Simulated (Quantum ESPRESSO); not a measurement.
# Simulated XPS, UPS and emission spectra of MnO2, part 27 of 28

What would valence photoemission of MnO2 look like, and what sets its shape?

Quantum ESPRESSO 7.5; DFT, PBE, plane waves, ultrasoft GBRV pseudopotentials, scalar-relativistic (the session's first sound run).

So far, absolute magnetization (μB): step 2 (the base run: self-consistent run) 6.19; step 10 (PBE+U ultrasoft GBRV, other starting moments) 6.43; step 12 (PBEsol ultrasoft GBRV, potentials gbrv-PBEsol-1.5) 6.19; step 20 (PBE+U ultrasoft GBRV) 8.26; step 24 (other settings: self-consistent run: diagonalization = "cg") 6.19.

## 28. Other settings: levels for the DOS

Level of this step: DFT, PBE, plane waves, ultrasoft GBRV pseudopotentials, scalar-relativistic; changed: diagonalization = "paro", ecutwfc = 30 (Quantum ESPRESSO).

The levels for the density of states are solved on the fixed potential, without another SCF cycle.

nscf.in

```
&control
  calculation = 'nscf'
  prefix = 'pes'
  outdir = './tmp'
  pseudo_dir = './pp'
  verbosity = 'high'
/
&system
  ibrav = 0
  nat = 6
  ntyp = 2
  ecutwfc = 30.0
  ecutrho = 150.0
  occupations = 'smearing'
  nbnd = 45
  smearing = 'fd'
  degauss = 0.00147
  nspin = 2
  starting_magnetization(1) = 0.267
/
&electrons
  conv_thr = 3.6e-08
  mixing_beta = 0.3
  electron_maxstep = 120
  diagonalization = 'paro'
  diago_full_acc = .true.
/
ATOMIC_SPECIES
Mn 54.9380 mn_pbe_v1.5.uspp.F.UPF
O 15.9990 o_pbe_v1.2.uspp.F.UPF
CELL_PARAMETERS angstrom
 4.398300000 0.000000000 0.000000000
 0.000000000 4.398300000 0.000000000
 0.000000000 0.000000000 2.873000000
ATOMIC_POSITIONS crystal
Mn 0.500000000 0.500000000 0.500000000
Mn 0.000000000 0.000000000 0.000000000
O 0.805150000 0.194850000 0.500000000
O 0.694850000 0.694850000 0.000000000
O 0.194850000 0.805150000 0.500000000
O 0.305150000 0.305150000 0.000000000
K_POINTS automatic
8 8 14 0 0 0
```

Command:

```sh
$ OMP_NUM_THREADS=1 mpirun -n 4 pw.x -nk 4 -in nscf.in > nscf.out
```

The program printed:

```text
[banner, memory and clock lines left out]
Program PWSCF v.7.5 starts

          URL

     Atomic positions and unit cell read from directory:
     ./tmp/pes.save/

     Message from routine setup:
     using ibrav=0 with symmetry is DISCOURAGED, use correct ibrav instead

     G-vector sticks info

     bravais-lattice index     =            0
     lattice parameter (alat)  =       8.3116  a.u.
     unit-cell volume          =     375.0610 (a.u.)^3
     number of atoms/cell      =            6
     number of atomic types    =            2
     number of electrons       =        54.00
     number of Kohn-Sham states=           45
     kinetic-energy cutoff     =      30.0000  Ry
     charge density cutoff     =     150.0000  Ry
     Exchange-correlation= SLA  PW   PBE  PBE
                           (   1   4   3   4   0   0   0)

     celldm(1)=   8.311582  celldm(2)=   0.000000  celldm(3)=   0.000000
     celldm(4)=   0.000000  celldm(5)=   0.000000  celldm(6)=   0.000000

     crystal axes: (cart. coord. in units of alat)
               a(1) = (   1.000000   0.000000   0.000000 )
               a(2) = (   0.000000   1.000000   0.000000 )
               a(3) = (   0.000000   0.000000   0.653207 )

     reciprocal axes: (cart. coord. in units 2 pi/alat)
               b(1) = (  1.000000  0.000000  0.000000 )
               b(2) = (  0.000000  1.000000  0.000000 )
               b(3) = (  0.000000  0.000000  1.530908 )

     PseudoPot. # 1 for Mn read from file:
     ./pp/mn_pbe_v1.5.uspp.F.UPF
     Pseudo is Ultrasoft + core correction, Zval = 15.0
     Generated by new atomic code, or converted to UPF format
     Using radial grid of  859 points,  6 beta functions with:
                l(1) =   0
                l(2) =   0
                l(3) =   1
                l(4) =   1
                l(5) =   2
                l(6) =   2
     Q(r) pseudized with  8 coefficients,  rinner =    0.950   0.950   0.950
                                                       0.950   0.950

     PseudoPot. # 2 for O  read from file:
     ./pp/o_pbe_v1.2.uspp.F.UPF
     Pseudo is Ultrasoft + core correction, Zval =  6.0
     Generated by new atomic code, or converted to UPF format
     Using radial grid of  737 points,  5 beta functions with:
                l(1) =   0
                l(2) =   0
                l(3) =   1
                l(4) =   1
                l(5) =   2
     Q(r) pseudized with  8 coefficients,  rinner =    0.900   0.900   0.900
                                                       0.900   0.900

     atomic species   valence    mass     pseudopotential
     Mn               15.00    54.93800     Mn( 1.00)
     O                 6.00    15.99900     O ( 1.00)

     Starting magnetic structure
     atomic species   magnetization
     Mn              0.267
     O               0.000

     16 Sym. Ops., with inversion, found ( 8 have fractional translation)

                                    s                        frac. trans.

      isym =  1     identity

 cryst.   s( 1) = (     1          0          0      )
                  (     0          1          0      )
                  (     0          0          1      )

 cart.    s( 1) = (  1.0000000  0.0000000  0.0000000 )
                  (  0.0000000  1.0000000  0.0000000 )
                  (  0.0000000  0.0000000  1.0000000 )

      isym =  2     180 deg rotation - cart. axis [0,0,1]

 cryst.   s( 2) = (    -1          0          0      )
                  (     0         -1          0      )
                  (     0          0          1      )

 cart.    s( 2) = ( -1.0000000  0.0000000  0.0000000 )
                  (  0.0000000 -1.0000000  0.0000000 )
                  (  0.0000000  0.0000000  1.0000000 )

      isym =  3     180 deg rotation - cart. axis [0,1,0]

 cryst.   s( 3) = (    -1          0          0      )    f =(  0.5000000 )
                  (     0          1          0      )       (  0.5000000 )
                  (     0          0         -1      )       (  0.5000000 )

 cart.    s( 3) = ( -1.0000000  0.0000000  0.0000000 )    f =(  0.5000000 )
                  (  0.0000000  1.0000000  0.0000000 )       (  0.5000000 )
                  (  0.0000000  0.0000000 -1.0000000 )       (  0.3266035 )

      isym =  4     180 deg rotation - cart. axis [1,0,0]

 cryst.   s( 4) = (     1          0          0      )    f =(  0.5000000 )
                  (     0         -1          0      )       (  0.5000000 )
                  (     0          0         -1      )       (  0.5000000 )

 cart.    s( 4) = (  1.0000000  0.0000000  0.0000000 )    f =(  0.5000000 )
                  (  0.0000000 -1.0000000  0.0000000 )       (  0.5000000 )
                  (  0.0000000  0.0000000 -1.0000000 )       (  0.3266035 )

      isym =  5     180 deg rotation - cart. axis [1,1,0]

 cryst.   s( 5) = (     0          1          0      )
                  (     1          0          0      )
                  (     0          0         -1      )

 cart.    s( 5) = (  0.0000000  1.0000000  0.0000000 )
                  (  1.0000000  0.0000000  0.0000000 )
                  (  0.0000000  0.0000000 -1.0000000 )

      isym =  6     180 deg rotation - cart. axis [1,-1,0]

 cryst.   s( 6) = (     0         -1          0      )
                  (    -1          0          0      )
                  (     0          0         -1      )

 cart.    s( 6) = (  0.0000000 -1.0000000  0.0000000 )
                  ( -1.0000000  0.0000000  0.0000000 )
                  (  0.0000000  0.0000000 -1.0000000 )

      isym =  7      90 deg rotation - cart. axis [0,0,-1]

 cryst.   s( 7) = (     0         -1          0      )    f =(  0.5000000 )
                  (     1          0          0      )       (  0.5000000 )
                  (     0          0          1      )       (  0.5000000 )

 cart.    s( 7) = (  0.0000000  1.0000000  0.0000000 )    f =(  0.5000000 )
                  ( -1.0000000  0.0000000  0.0000000 )       (  0.5000000 )
                  (  0.0000000  0.0000000  1.0000000 )       (  0.3266035 )

      isym =  8      90 deg rotation - cart. axis [0,0,1]

 cryst.   s( 8) = (     0          1          0      )    f =(  0.5000000 )
                  (    -1          0          0      )       (  0.5000000 )
                  (     0          0          1      )       (  0.5000000 )

 cart.    s( 8) = (  0.0000000 -1.0000000  0.0000000 )    f =(  0.5000000 )
                  (  1.0000000  0.0000000  0.0000000 )       (  0.5000000 )
                  (  0.0000000  0.0000000  1.0000000 )       (  0.3266035 )

      isym =  9     inversion

 cryst.   s( 9) = (    -1          0          0      )
[...]
8.4694   9.1333   9.5955   9.5955  10.1269  10.6237  10.7132  13.5496
    13.5496  14.2727  18.4921  21.8408  21.8408  24.3229  25.5736  26.0060
    28.4302  29.4592  29.4592  29.6091  30.7296

     occupation numbers
     1.0000   1.0000   1.0000   1.0000   1.0000   1.0000   1.0000   1.0000
     1.0000   1.0000   1.0000   1.0000   1.0000   1.0000   1.0000   1.0000
     1.0000   1.0000   1.0000   1.0000   1.0000   1.0000   1.0000   1.0000
     1.0000   1.0000   1.0000   1.0000   1.0000   1.0000   0.9992   0.0000
     0.0000   0.0000   0.0000   0.0000   0.0000   0.0000   0.0000   0.0000
     0.0000   0.0000   0.0000   0.0000   0.0000

          k = 0.0000 0.0000 0.1094 (  1045 PWs)   bands (ev):

   -71.2557 -71.2505 -39.9719 -39.9678 -39.9008 -39.9008 -39.8203 -39.8203
    -9.1687  -7.3504  -6.9617  -6.9617   2.8328   3.4606   4.1209   4.8601
     4.8601   6.8238   6.8238   7.0256   7.8622   8.1585   8.1585   8.1618
     8.5295   9.1480   9.7071   9.7071  10.0610  10.7037  10.7384  13.4360
    13.4360  14.2019  18.6681  22.0581  22.0581  24.4152  25.5714  26.0577
    28.3335  29.4110  29.4208  29.4208  30.2770

     occupation numbers
     1.0000   1.0000   1.0000   1.0000   1.0000   1.0000   1.0000   1.0000
[...]
0.0000   0.0000   0.0000   0.0000   0.0000

          k = 0.0000 0.0000 0.2187 (  1045 PWs)   bands (ev):

[...]
28.0766  28.9445  29.2772  29.2772  29.3575

     occupation numbers
[...]
0.0000   0.0000   0.0000   0.0000   0.0000

          k = 0.0000 0.0000 0.3281 (  1057 PWs)   bands (ev):

[...]
27.7438  28.4168  28.4576  28.9864  28.9864

     occupation numbers
[...]
0.0000   0.0000   0.0000   0.0000   0.0000

          k = 0.0000 0.0000 0.4374 (  1046 PWs)   bands (ev):

[...]
27.4363  27.6085  28.1873  28.5769  28.5769

     occupation numbers
[...]
0.0000   0.0000   0.0000   0.0000   0.0000

          k = 0.0000 0.0000 0.5468 (  1042 PWs)   bands (ev):

[...]
26.9597  27.1796  28.1312  28.1312  28.2744

     occupation numbers
[...]
0.0000   0.0000   0.0000   0.0000   0.0000

          k = 0.0000 0.0000 0.6561 (  1022 PWs)   bands (ev):

[...]
26.6818  26.9586  27.7662  27.7662  28.6948

     occupation numbers
[...]
0.0000   0.0000   0.0000   0.0000   0.0000

          k = 0.0000 0.0000-0.7655 (  1034 PWs)   bands (ev):

[...]
26.7800  26.7800  27.6119  27.6119  29.3482

     occupation numbers
[...]
0.0000   0.0000   0.0000   0.0000   0.0000

          k = 0.0000 0.1250 0.0000 (  1037 PWs)   bands (ev):

[...]
occupation numbers
[...]
k = 0.0000 0.1250 0.1094 (  1042 PWs)   bands (ev):

[...]
occupation numbers
[...]
k = 0.0000 0.1250 0.2187 (  1046 PWs)   bands (ev):

[...]
occupation numbers
[...]
k = 0.0000 0.1250 0.3281 (  1046 PWs)   bands (ev):

[...]
occupation numbers
[...]
k = 0.0000 0.1250 0.4374 (  1041 PWs)   bands (ev):

[...]
occupation numbers
[...]
k = 0.0000 0.1250 0.5468 (  1041 PWs)   bands (ev):

[...]
occupation numbers
[...]
k = 0.0000 0.1250 0.6561 (  1038 PWs)   bands (ev):

[...]
occupation numbers
[...]
k = 0.0000 0.1250-0.7655 (  1036 PWs)   bands (ev):

[...]
occupation numbers
[...]
k = 0.0000 0.2500 0.0000 (  1044 PWs)   bands (ev):

[...]
k = 0.0000 0.2500 0.1094 (  1045 PWs)   bands (ev):

[...]
k = 0.0000 0.2500-0.7655 (  1040 PWs)   bands (ev):

[...]
k = 0.0000 0.3750-0.7655 (  1040 PWs)   bands (ev):

[...]
k = 0.0000-0.5000 0.0000 (  1046 PWs)   bands (ev):

[...]
k = 0.0000-0.5000 0.1094 (  1054 PWs)   bands (ev):

[...]
k = 0.0000-0.5000 0.2187 (  1042 PWs)   bands (ev):

[...]
k = 0.0000-0.5000 0.3281 (  1036 PWs)   bands (ev):

[...]
k = 0.0000-0.5000 0.4374 (  1038 PWs)   bands (ev):

[...]
k = 0.0000-0.5000 0.5468 (  1044 PWs)   bands (ev):

[...]
k = 0.0000-0.5000 0.6561 (  1058 PWs)   bands (ev):

[...]
k = 0.0000-0.5000-0.7655 (  1052 PWs)   bands (ev):

[...]
k = 0.1250 0.1250-0.7655 (  1032 PWs)   bands (ev):

[...]
k = 0.1250 0.2500-0.7655 (  1036 PWs)   bands (ev):

[...]
k = 0.1250 0.3750-0.7655 (  1040 PWs)   bands (ev):

[...]
k = 0.1250-0.5000 0.0000 (  1040 PWs)   bands (ev):

[...]
k = 0.1250-0.5000 0.1094 (  1046 PWs)   bands (ev):

   -71.2533 -71.2533 -39.9706 -39.9706 -39.9027 -39.9027 -39
[... cut ...]
000   1.0000
[...]
k = 0.0000 0.1250-0.7655 (  1036 PWs)   bands (ev):

[...]
k = 0.0000 0.2500 0.6561 (  1035 PWs)   bands (ev):

[...]
k = 0.0000 0.2500-0.7655 (  1040 PWs)   bands (ev):

[...]
k = 0.0000 0.3750 0.0000 (  1044 PWs)   bands (ev):

[...]
k = 0.0000 0.3750 0.1094 (  1043 PWs)   bands (ev):

[...]
k = 0.0000 0.3750 0.2187 (  1047 PWs)   bands (ev):

[...]
k = 0.0000 0.3750 0.3281 (  1039 PWs)   bands (ev):

[...]
occupation numbers
[...]
k = 0.0000 0.3750 0.4374 (  1035 PWs)   bands (ev):

[...]
occupation numbers
[...]
k = 0.0000 0.3750 0.5468 (  1039 PWs)   bands (ev):

[...]
occupation numbers
[...]
k = 0.0000 0.3750 0.6561 (  1043 PWs)   bands (ev):

[...]
occupation numbers
[...]
k = 0.0000 0.3750-0.7655 (  1040 PWs)   bands (ev):

[...]
27.8628  27.8628  27.9375  27.9375  29.0081

     occupation numbers
[...]
0.0000   0.0000   0.0000   0.0000   0.0000

          k = 0.0000-0.5000 0.0000 (  1046 PWs)   bands (ev):

[...]
28.8188  28.8188  30.7522  30.7522  32.8105

     occupation numbers
[...]
0.0000   0.0000   0.0000   0.0000   0.0000

          k = 0.0000-0.5000 0.1094 (  1054 PWs)   bands (ev):

[...]
28.7460  28.7460  30.2531  30.2531  32.4203

     occupation numbers
[...]
0.0000   0.0000   0.0000   0.0000   0.0000

          k = 0.0000-0.5000 0.2187 (  1042 PWs)   bands (ev):

[...]
11.8031  11.8031  12.2017  12.2017  12.6841  12.6841  13.9609  13.9609
    14.8390  14.8390  21.7946  21.7946  24.5453  24.5453  26.9493  26.9493
    28.4352  28.4352  29.5245  29.5245  31.5682

     occupation numbers
     1.0000   1.0000   1.0000   1.0000   1.0000   1.0000   1.0000   1.0000
     1.0000   1.0000   1.0000   1.0000   1.0000   1.0000   1.0000   1.0000
     1.0000   1.0000   1.0000   1.0000   1.0000   1.0000   1.0000   1.0000
     0.0000   0.0000   0.0000   0.0000   0.0000   0.0000   0.0000   0.0000
     0.0000   0.0000   0.0000   0.0000   0.0000   0.0000   0.0000   0.0000
     0.0000   0.0000   0.0000   0.0000   0.0000

          k = 0.0000-0.5000 0.3281 (  1036 PWs)   bands (ev):

   -68.0281 -68.0281 -36.8872 -36.8872 -36.7565 -36.7565 -36.6752 -36.6752
```

The job ended after 28 s (4 MPI ranks of Arm Neoverse V2, shared host).

The run finished with changed settings (diagonalization = "paro" and ecutwfc = 30); it serves as a test.

(Part 27 of 28 ends here.)

[Logs are printed without paths, hosts, clocks, repeated set-up lines and the standing remarks that a program may print on its own settings, such as how far it seeks lower states.]

[Hosts, paths, dates, database ids (printed as entryN), source tags and the programs' standing remarks are cut or masked in the printed files.]

[Maps of the electrostatic potential energy from the unnamed code leave out the sawtooth potential of an applied field or a dipole correction, so their vacuum need not be flat; work functions include it.]

[Peak lists hold at most the 14 tallest peaks of each spectrum; further lines can be left out.]
